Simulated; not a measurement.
## Hybrid functionals on random alloy of the diamond Si-Ge line, x = 0.125 (64 atoms)

Wanted: a ladder of functionals for random alloy of the diamond Si-Ge line, x = 0.125 (64 atoms) at one geometry.

Main program and level: unnamed code; Kohn-Sham DFT, PBE, PAW (set soft_2), plane waves.

### Step 1. The structure

The cell holds 64 atoms: 56 Si and 8 Ge. Its edges and angles: a = 11.011 Å, b = 11.011 Å, c = 11.011 Å, α = 90.0°, β = 90.0°, γ = 90.0°. It derives from Si (diamond Si-Ge) and Ge, repeated 2×2×2. Diamond Si-Ge: 64 atoms, 8 of 64 Si sites given to Ge at random, cell and internal coordinates interpolated linearly between the end members (Vegard's rule); not relaxed, displaced by a Gaussian of 0.02 Å. Lattice constants are starting values near those of PBE.

Before any run, some limits are plain. The host structure and its lattice constant were typed by rule, without a check against the phase diagram. Sampling is at Γ alone, for a cell whose shortest periodic width is 11 Å.

### Step 2. Plane-wave single point

This run is the reference for what follows, at a cutoff of 420 eV.

input.yaml

```yaml
crystal:
  lattice:
    - [11.01075, 0.0, 0.0]
    - [0.0, 11.01075, 0.0]
    - [0.0, 0.0, 11.01075]
  atoms:
    - { symbol: Si, position: [0.99924, 0.9999, 0.99612] }
    - { symbol: Si, position: [0.12798, 0.12174, 0.12347] }
    - { symbol: Si, position: [0.00091, 0.24774, 0.24808] }
    - { symbol: Si, position: [0.12335, 0.376, 0.37916] }
    - { symbol: Si, position: [0.25008, 0.99797, 0.25098] }
    - { symbol: Ge, position: [0.37392, 0.12497, 0.37713] }
    - { symbol: Si, position: [0.24864, 0.25002, 0.9984] }
    - { symbol: Si, position: [0.37472, 0.37547, 0.1232] }
    - { symbol: Si, position: [0.99938, 0.99957, 0.49884] }
    - { symbol: Si, position: [0.12284, 0.12242, 0.62472] }
    - { symbol: Si, position: [0.99951, 0.25405, 0.74558] }
    - { symbol: Si, position: [0.1252, 0.37567, 0.87747] }
    - { symbol: Ge, position: [0.25091, 0.99847, 0.75] }
    - { symbol: Si, position: [0.37599, 0.12443, 0.8764] }
    - { symbol: Si, position: [0.24661, 0.25314, 0.50267] }
    - { symbol: Si, position: [0.37439, 0.37611, 0.62509] }
    - { symbol: Si, position: [0.99849, 0.50016, 0.00182] }
    - { symbol: Si, position: [0.12431, 0.62432, 0.12486] }
    - { symbol: Si, position: [0.00079, 0.75232, 0.24885] }
    - { symbol: Ge, position: [0.12592, 0.87539, 0.37162] }
    - { symbol: Ge, position: [0.24924, 0.49976, 0.24993] }
    - { symbol: Si, position: [0.37559, 0.62129, 0.37508] }
    - { symbol: Si, position: [0.24877, 0.74739, 0.00095] }
    - { symbol: Si, position: [0.37634, 0.87381, 0.12653] }
    - { symbol: Si, position: [0.99931, 0.50012, 0.498] }
    - { symbol: Si, position: [0.12788, 0.62017, 0.62483] }
    - { symbol: Si, position: [0.00126, 0.74631, 0.74966] }
    - { symbol: Si, position: [0.12486, 0.8765, 0.87727] }
    - { symbol: Si, position: [0.24927, 0.49749, 0.75248] }
    - { symbol: Si, position: [0.37721, 0.62416, 0.87564] }
    - { symbol: Si, position: [0.25069, 0.75103, 0.50037] }
    - { symbol: Si, position: [0.37756, 0.87184, 0.62689] }
    - { symbol: Si, position: [0.50069, 0.99961, 0.00213] }
    - { symbol: Ge, position: [0.62074, 0.12711, 0.1257] }
    - { symbol: Si, position: [0.49794, 0.25079, 0.24945] }
    - { symbol: Si, position: [0.6297, 0.37833, 0.3758] }
    - { symbol: Si, position: [0.74869, 0.99894, 0.24941] }
    - { symbol: Si, position: [0.87398, 0.12336, 0.37393] }
    - { symbol: Si, position: [0.7495, 0.24906, 0.99873] }
    - { symbol: Si, position: [0.87331, 0.37963, 0.12232] }
    - { symbol: Si, position: [0.49814, 0.00079, 0.49941] }
    - { symbol: Si, position: [0.62577, 0.12645, 0.62729] }
    - { symbol: Si, position: [0.50137, 0.24819, 0.75201] }
    - { symbol: Si, position: [0.62179, 0.37479, 0.8741] }
    - { symbol: Si, position: [0.74807, 0.00107, 0.74967] }
    - { symbol: Si, position: [0.87685, 0.12231, 0.87654] }
    - { symbol: Ge, position: [0.7509, 0.25023, 0.49742] }
    - { symbol: Si, position: [0.87454, 0.37219, 0.62122] }
    - { symbol: Si, position: [0.50596, 0.50176, 0.00326] }
    - { symbol: Si, position: [0.62422, 0.62626, 0.12627] }
    - { symbol: Si, position: [0.50109, 0.75001, 0.24959] }
    - { symbol: Ge, position: [0.62124, 0.87611, 0.37577] }
    - { symbol: Si, position: [0.75203, 0.4995, 0.25316] }
    - { symbol: Si, position: [0.87419, 0.62272, 0.3767] }
    - { symbol: Si, position: [0.74915, 0.74772, 0.00023] }
    - { symbol: Si, position: [0.87637, 0.87544, 0.1259] }
    - { symbol: Si, position: [0.50746, 0.50149, 0.50278] }
    - { symbol: Si, position: [0.62139, 0.62566, 0.62641] }
    - { symbol: Si, position: [0.49934, 0.74841, 0.75072] }
    - { symbol: Si, position: [0.62443, 0.87392, 0.87709] }
    - { symbol: Si, position: [0.75243, 0.50055, 0.74917] }
    - { symbol: Ge, position: [0.87593, 0.62651, 0.87615] }
    - { symbol: Si, position: [0.74736, 0.74939, 0.50065] }
    - { symbol: Si, position: [0.87613, 0.87675, 0.62638] }
kpoints:
  mp_grid: { grid: [1, 1, 1] }
hamiltonian:
  xc: pbe
scf:
  occupations: { method: fixed }
output:
  forces: true
  stress: true
  populations: true
  dos:
    method: { smearing: { sigma: 0.08 } }
    de: 0.1
    projected: { site_lists: { Ge: [Ge], Si: [Si] } }
  eigenvalues: true
  write_density: true
  write_potential: true
  volumetric_format: npy
```

Run with:

```bash
$ dft run input.yaml --threads 4 --pin off --max-ram 15872MiB --backend cpu --events-out ev --progress --plain --runs-dir out
```

Numbers of over 12 decimals in the logs are rounded to 6 here.

Log:

```text
Engine: dft, x86_64-unknown-linux-gnu
Pseudopotentials: kind: paw
Pseudopotential: Si, paw, valence charge 4, recommended cutoff 420 eV (normal), Si.paw
Pseudopotential: Ge, paw, valence charge 14, recommended cutoff 420 eV (normal), Ge.paw
[... 5 lines on functional and potentials left out ...]
Crystal: 64 atoms, lattice volume = 1334.906 Å³
Basis set: ecut = 420 eV, 26001 PW (Γ), exchange–correlation on 150×150×150 points (8 copies of the dense FFT grid, shifted against one another)
Bands: 232, of which v1, the nominal top of the filled ones, is band 168 counted from 1 (167 counted from 0)
Symmetry: 1 space group operations
Space group: P1 (ITA 1), of the structure as read, at distance tolerance 1.1e-4 Å
k-points: 1
[... 5 lines on functional and potentials left out ...]
Initial density: superposition of atomic densities (neutral atoms: chi_scale 0, normalization atom), corrected by the library's trained network
Initial wavefunctions: pseudopotential atomic-orbital guess
Functional: x = pbe(κ = 0.804, μ = 0.219515), c = pbe(β = 0.066725)
SCF iter   1: F=—  HF=-69957.174565 eV  |F-HF|=—  |Δ(HF+E_count)|=         —  Δρ=1.87e-3  dr2=7.60e-2  ethr=1.77e-3  ⟨swp⟩=5.0  Hψ=817  notcnv=0  defer=58
preconditioner: auto → Resta (q_TF=auto, 2.168 Å⁻¹)  ε∞=5.2  [insulator: Δε(μ)=0.650 eV  Ē_g=7.936 eV  n_scr=250 (ndim 8)  ℏωp=16.3 eV  f_vac=0.000  ε∞_Penn≈5.2]
SCF iter   2: F=—  HF=-69957.161228 eV  |F-HF|=—  |Δ(HF+E_count)|=   1.33e-2  Δρ=1.17e-3  dr2=2.93e-2  ethr=2.26e-5  ⟨swp⟩=2.0  Hψ=437  notcnv=0  defer=62
SCF iter   3: F=—  HF=-69957.160017 eV  |F-HF|=—  |Δ(HF+E_count)|=   1.21e-3  Δρ=5.61e-4  dr2=3.91e-3  ethr=8.73e-6  ⟨swp⟩=2.0  Hψ=344  notcnv=0  defer=62
SCF iter   4: F=—  HF=-69957.156558 eV  |F-HF|=—  |Δ(HF+E_count)|=   3.46e-3  Δρ=1.82e-4  dr2=3.74e-4  ethr=1.16e-6  ⟨swp⟩=2.0  Hψ=344  notcnv=0  defer=62
SCF iter   5: F=—  HF=-69957.156929 eV  |F-HF|=—  |Δ(HF+E_count)|=   3.70e-4  Δρ=5.41e-5  dr2=4.75e-5  ethr=1.11e-7  ⟨swp⟩=2.0  Hψ=342  notcnv=0  defer=58
SCF iter   6: F=—  HF=-69957.156336 eV  |F-HF|=—  |Δ(HF+E_count)|=   5.93e-4  Δρ=1.06e-5  dr2=1.42e-6  ethr=1.41e-8  ⟨swp⟩=2.0  Hψ=342  notcnv=0  defer=58
SCF iter   7: F=—  HF=-69957.156339 eV  |F-HF|=—  |Δ(HF+E_count)|=   2.64e-6  Δρ=3.20e-6  dr2=1.48e-7  ethr=4.23e-10  ⟨swp⟩=2.0  Hψ=342  notcnv=0  defer=58
SCF iter   8: F=-69957.156339 eV  HF=-69957.156339 eV  |F-HF|=3.58e-9  |Δ(HF+E_count)|=   2.30e-8  Δρ=1.02e-6  dr2=1.23e-8  ethr=2.98e-11  ⟨swp⟩=28.0  Hψ=2567  notcnv=0
SCF 1 converged in 8 iterations: F = -69957.156339 eV  dr2 = 1.23e-8
  greatest PAW one-centre occupation: 0.998 electrons in one spin orbital (limit 2), on the Ge atom at site 5 (counted from 0), in its partial waves of l = 2
SCF converged after 8 iterations
Free energy (F): -69957.156339 eV
Harris-Foulkes:  -69957.156339 eV  (|F-HF|=3.58e-9)
Internal energy: -69957.156339 eV  (E = F + TS)
E sigma→0 (E₀):  -69957.156339 eV
Fermi energy:    6.376868 eV
--- Per-component energies (eV) ---
  E_band       = -1093.671280
  E_kinetic    = 3151.337660
  E_local      = -26937.452927  (includes V_loc(G=0)·N_el)
  E_nonlocal   = 4798.285128
  E_hartree    = 11838.959957
  E_xc         = -3686.671272
  E_vxc        = -3124.446804  (∫ρ·V_xc dr)
  E_paw        = -44884.095587  (= ΣΔE_a)
  E_vpaw       = -2659.318568  (= ΣTr[D̂ρ^β])
  E_aug_tail   = 0.002141  (compensation charges beyond the density's cutoff)
  E_ewald      = -14237.521439
  E_smearing   = -0.000000  (= −TS)
  E_closure    = 0.000000  (closes the sum)
  Σ components = -69957.156339   (vs F -69957.156339, Δ=0.00e0)
--- Forces (eV/Å), atoms counted from 1 ---
  atom   1  Si     0.22957109    -0.13945989     0.73191541
  atom   2  Si    -0.32122174     0.15813160     0.00103852
  atom   3  Si    -0.08477814     0.31010602     0.03054709
  atom   4  Si    -0.21669612    -0.45025086    -0.54828716
  atom   5  Si     0.38955665     0.27072032    -0.70880333
  atom   6  Ge    -0.30228272     0.37667621    -0.11580074
  atom   7  Si     0.32794576    -0.12511336     0.17948026
  atom   8  Si     0.23768392    -0.16293283    -0.18725859
  atom   9  Si    -0.20511386     0.15770093     0.13956387
  atom  10  Si    -0.03691145     0.54840330    -0.16361193
  atom  11  Si     0.11273992    -0.61877450     0.65637280
  atom  12  Si    -0.40190326    -0.09354106    -0.26630979
  atom  13  Ge     0.01886476     0.07904570     0.04155389
  atom  14  Si     0.14705768     0.13789610     0.12948538
[...]
atom  63  Si     0.38213685    -0.02856744     0.35060931
  atom  64  Si    -0.18535303    -0.41890594    -0.13669554
  max |Σ_I F_I| component: 2.49e-6 eV/Å
--- Stress (GPa, compression-positive) ---
        0.563030      -0.157593       0.025128
       -0.157593       0.572954       0.059571
        0.025128       0.059571       0.585250
  P = ⅓ Tr σ = 0.5737 GPa (5.737 kbar)
--- Band table (eV) ---
  k-point 0: bands = ["-17.8539", "-17.8520", "-17.8496", "-17.8428", [... 216 levels ...], "10.6361", "10.6499", "10.6617", "10.6810", "10.6935", "10.7103", "10.9306", "10.9369", "10.9553", "10.9659", "10.9783", "10.9969"]
--- Löwdin populations: 64 sites ---
  site symbol       q [e]
     0     Si      3.9591
     1     Si      3.9661
     2     Si      3.9766
[...]
63     Si      3.9705
  spilling = 0.006478 (of n_electrons = 336.000000)
```

Wall time 19 s (4 threads of Intel Xeon Platinum 8488C (Sapphire Rapids), shared host); peak memory 1.4 GiB; 40 s of CPU time.

The column dr2 measures how far the density is from self-consistency, as an energy; F and HF (Harris–Foulkes) agree once it is small.

The run gave:

```
free energy                                      : -69957.1563 eV
free energy per atom                             : -1093.0806 eV/atom
SCF cycles                                       : 8
pressure                                         : 0.5737 GPa
r.m.s. force component                           : 0.3669 eV/Å
longest force                                    : 1.11 eV/Å
Fermi energy                                     : 6.377 eV
gap (highest filled to lowest empty level) : 0.6335 eV
spilling of the projection                       : 0.006478
```

The r.m.s. force component of 0.37 eV/Å and the pressure of 0.57 GPa set the scale for the differences below.

### Step 3. Functional HSE06

HSE06 mixes in a quarter of exact exchange at short range, which counters self-interaction, at a higher cost.

This step: Kohn-Sham DFT, HSE06, PAW (set soft_2), plane waves.

Changes to input.yaml since step 2:

```diff
@@ -10,3 +10,3 @@
 hamiltonian:
-  xc: pbe
+  xc: hse06
 scf:
@@ -22,4 +22 @@
   eigenvalues: true
-  write_density: true
-  write_potential: true
-  volumetric_format: npy
```

Log:

```text
Warning: output.stress: scf.convergence.dr2_threshold = 1e-7 eV (the SCF's general default) is looser than the 1.6e-9 eV advised for a printed stress (1e-10 eV for each atom of the cell: 64, of which 16 are counted). What an SCF threshold leaves in a stress goes as its square root, and in the free energy as the threshold itself, and one threshold admits the most on a small cell: [...]
Warning: output.stress: scf.exx.energy_threshold = 1e-6 eV is looser than the 1.6e-7 eV advised for a stress under a hybrid functional (1e-8 eV for each atom of the cell: 64, of which 16 are counted). Every SCF of the exchange loop can meet its threshold on dr2 while the loop round them stops early: [...]
exact exchange: scf.exx.singularity resolves to wigner_seitz, which cuts the screened interaction at the faces of the exchange supercell's Wigner-Seitz cell, so that each pair interacts once, at the shortest of its separations (the periodic images that this leaves out come, [...]
[...]
davidson cushion auto → on  (no smearing: the cushion is to keep the highest requested band from converging to the state above it; pin scf.eigensolver.cushion to override)
Crystal: 64 atoms, lattice volume = 1334.906 Å³
Basis set: ecut = 420 eV, 26001 PW (Γ), exchange–correlation on 150×150×150 points (8 copies of the dense FFT grid, shifted against one another)
Bands: 232, of which v1, the nominal top of the filled ones, is band 168 counted from 1 (167 counted from 0)
Symmetry: 1 space group operations
[...]
k-points: 1
[...]
SCF iter   1: F=—  HF=-69956.987289 eV  |F-HF|=—  |Δ(HF+E_count)|=         —  Δρ=1.66e-3  dr2=5.82e-2  ethr=1.77e-3  ⟨swp⟩=18.0  Hψ=1373  notcnv=0
[...]
SCF iter   5: F=—  HF=-69956.999284 eV  |F-HF|=—  |Δ(HF+E_count)|=   6.27e-6  Δρ=8.64e-5  dr2=1.11e-4  ethr=1.49e-7  ⟨swp⟩=4.0  Hψ=636  notcnv=0
SCF iter   6: F=-69956.999333 eV  HF=-69956.999316 eV  |F-HF|=1.67e-5  |Δ(HF+E_count)|=   3.19e-5  Δρ=4.82e-5  dr2=2.64e-5  ethr=3.30e-8  ⟨swp⟩=4.0  Hψ=586  notcnv=0
SCF 1 stopped early in 6 iterations: F = -69956.999333 eV  dr2 = 2.64e-5
[...]
Exchange kernel: α = 0.2500, screened, ω = 0.2079 Å⁻¹, Wigner–Seitz truncation, v(0) = 948.5193 eV·Å³, q-mesh 1×1×1, nearest image of the exchange supercell L = 11.01 Å, pair-density grid 48×48×48, without the augmentation charges, whose exchange is taken in its separable form (sized by the pseudopotential files, [...]
Frozen-core exchange: fock
SCF iter   1: F=—  HF=-69991.846695 eV  |F-HF|=—  |Δ(HF+E_count)|=         —  Δρ=5.23e-3  dr2=1.86e-1  ethr=7.87e-8  ⟨swp⟩=13.0  Hψ=1707  notcnv=0
[...]
SCF iter   7: F=—  HF=-69991.850693 eV  |F-HF|=—  |Δ(HF+E_count)|=   3.53e-3  Δρ=1.37e-4  dr2=5.67e-4  ethr=6.49e-8  ⟨swp⟩=5.0  Hψ=952  notcnv=0
SCF iter   8: F=-69991.850541 eV  HF=-69991.850548 eV  |F-HF|=7.00e-6  |Δ(HF+E_count)|=   1.45e-4  Δρ=2.28e-5  dr2=1.84e-5  ethr=6.49e-8  ⟨swp⟩=4.0  Hψ=648  notcnv=0
SCF 2 stopped early in 8 iterations: F = -69991.850541 eV  dr2 = 1.84e-5
  Residual-converged pass: ⟨swp⟩=4.0  Hψ=720  notcnv=0  max |occ|·‖R‖ = 6.4e-6 eV (tolerance 6.7e-6 eV)  dr2=1.80e-5  dr2_onsite=1.89e-7  max |Δocc| = 0.0e0
hybrid outer 1: dexx = +1.477e-1 eV, tail = 1.62e-4 eV
[...]
Frozen-core exchange: fock
SCF iter   1: F=—  HF=-69991.850594 eV  |F-HF|=—  |Δ(HF+E_count)|=         —  Δρ=2.95e-5  dr2=2.17e-5  ethr=2.41e-7  ⟨swp⟩=3.0  Hψ=551  notcnv=0
[...]
SCF iter   5: F=—  HF=-69991.850593 eV  |F-HF|=—  |Δ(HF+E_count)|=   5.78e-8  Δρ=7.84e-7  dr2=4.02e-8  ethr=4.63e-11  ⟨swp⟩=4.0  Hψ=644  notcnv=0
SCF iter   6: F=-69991.850593 eV  HF=-69991.850593 eV  |F-HF|=3.48e-9  |Δ(HF+E_count)|=   1.06e-8  Δρ=2.74e-7  dr2=9.78e-9  ethr=7.76e-12  ⟨swp⟩=4.0  Hψ=674  notcnv=0
SCF 3 converged in 6 iterations: F = -69991.850593 eV  dr2 = 9.78e-9
[...]
hybrid outer 2: dexx = +3.652e-6 eV, tail = 4.28e-8 eV, Δε = 2.58e-3 eV (about 5.86e-5 eV left of the loop's levels), ΔF = 4.81e-3 eV/Å (tail 5.05e-4)
hybrid SCF converged: 2 outer / 14 inner (+6 warm-up), last move |dexx| = 3.65e-6 eV, tail = 4.28e-8 eV
Stability not checked: this state was not tested for a lower state beside it, because the functional holds exact exchange (a hybrid, or Hartree-Fock), whose exchange loop this test does not read (fock_operator; see scf.lower_state_search)
Free energy (F): -69991.850593 eV
Frozen-core exchange: fock
[...]
Internal energy: -69991.850593 eV  (E = F + TS)
E sigma→0 (E₀):  -69991.850593 eV
Fermi energy:    6.005999 eV
[...]
Σ components = -69991.850593   (vs F -69991.850593, Δ=1.46e-11)
--- Forces (eV/Å), atoms counted from 1 ---
  atom   1  Si     0.24516149    -0.14608909     0.77543799
  atom   2  Si    -0.34140632     0.17658471     0.00183176
  atom   3  Si    -0.09393096     0.33168493     0.03981224
  atom   4  Si    -0.19529532    -0.45356035    -0.61341042
[...]
atom  64  Si    -0.20563275    -0.45020142    -0.14599123
  max |Σ_I F_I| component: 5.56e-5 eV/Å
--- Stress (GPa, compression-positive) ---
       -1.163617      -0.160311       0.026103
       -0.160311      -1.155721       0.061882
        0.026103       0.061882      -1.142557
  P = ⅓ Tr σ = -1.1540 GPa (-11.540 kbar)
--- Band table (eV) ---
[...]
--- Löwdin populations: 64 sites ---
  site symbol       q [e]
     0     Si      3.9577
     1     Si      3.9638
     2     Si      3.9746
[...]
63     Si      3.9680
  spilling = 0.006836 (of n_electrons = 336.000000)
```

It took 2.3 min on 4 threads; peak memory 3.2 GiB.

The program notes that the exchange threshold is loose for the stress and the SCF threshold is loose for the stress.

Forces differ from the reference by 23 meV/Å r.m.s., 6.2 % of their size; the pressure by -1.7 GPa and the gap by +0.62 eV. It took 2.3 min and 20 cycles; the reference's time can't be set against it, since the two runs asked for unlike analyses.

Read from the output:

```yaml
free_energy: -69991.8506 eV
free_energy_per_atom: -1093.6227 eV/atom
scf_cycles: 20
pressure: -1.154 GPa
r_m_s_force_component: 0.3808 eV/Å
longest_force: 1.184 eV/Å
fermi_energy: 6.006 eV
spacing_of_highest_filled_and_lowest_empty_level: 1.25 eV
spilling_of_the_projection: 0.006836
```

Length of the force by element:

```tsv
element	coordination	atoms	mean length of the force (eV/Å)	spread	least	most
Ge	all	8	0.443	0.184	0.102	0.681
Si	all	56	0.635	0.248	0.203	1.18
```

Löwdin charges by element (they lack the spilled electrons, 0.036 e an atom on average):

```tsv
element	coordination	atoms	mean charge (e)	spread	least	most
Ge	all	8	-0.044	0.002	-0.0471	-0.0406
Si	all	56	0.0473	0.0133	0.0254	0.0832
```

Charge against the make-up of the first shell:

```tsv
Si neighbours of Si	atoms	mean charge (e)
2	4	0.077
3	24	0.056
4	28	0.036
```

Density of states as counts of states in windows of 1 eV (from the Fermi level), total and the larger projections:

```tsv
from (eV)	to (eV)	total	Si p	Si s	Ge p
-14	-13	2.0	0.0	1.6	0.0
-13	-12	8.8	2.1	4.8	0.2
-12	-11	15.3	3.9	8.0	0.4
-11	-10	19.9	4.6	13.8	0.9
-10	-9	0.4	0.2	0.1	0.0
-9	-8	35.6	12.0	19.2	1.8
-8	-7	8.0	5.0	2.0	0.8
-7	-6	19.3	9.4	7.4	1.3
-6	-5	4.7	2.2	2.0	0.5
-5	-4	33.4	26.9	2.0	3.8
-4	-3	38.1	29.2	4.1	4.1
-3	-2	16.2	14.1	0.0	1.9
-2	-1	48.3	41.7	0.0	6.1
-1	0	3.1	2.6	0.0	0.4
0	1	2.9	2.4	0.0	0.4
1	2	27.5	13.8	7.7	1.6
2	3	6.3	2.2	2.9	0.3
3	4	42.1	20.8	8.4	2.6
4	5	21.1	12.8	0.2	1.7
```

The curve was stored every 0.10 eV, coarse against its broadening of 0.08 eV, so these counts are rough.

With fixed occupations the program's Fermi level is the highest filled level; weight inside the gap is the broadening of levels at its edges.

The stored curve holds about 256 of the 336 electrons; the rest, give or take the few that broadening carries across the Fermi level, lie in deeper levels below its range.

The levels nearest the highest filled one (over half full), pooled over k-points and spins:

```tsv
level less the highest filled one (eV)	occupation
-1.31	2
-1.27	2
-1.27	2
-0.0664	2
-0.0334	2
0	2
1.25	0
1.26	0
1.29	0
1.32	0
1.34	0
1.40	0
```

[end of part 1 of 3]

[Logs are printed without paths, hosts, clocks, repeated set-up lines and the standing remarks that a program may print on its own settings, such as how far it seeks lower states.]

[Hosts, paths, dates, database ids (printed as entryN), source tags and the programs' standing remarks are cut or masked in the printed files.]
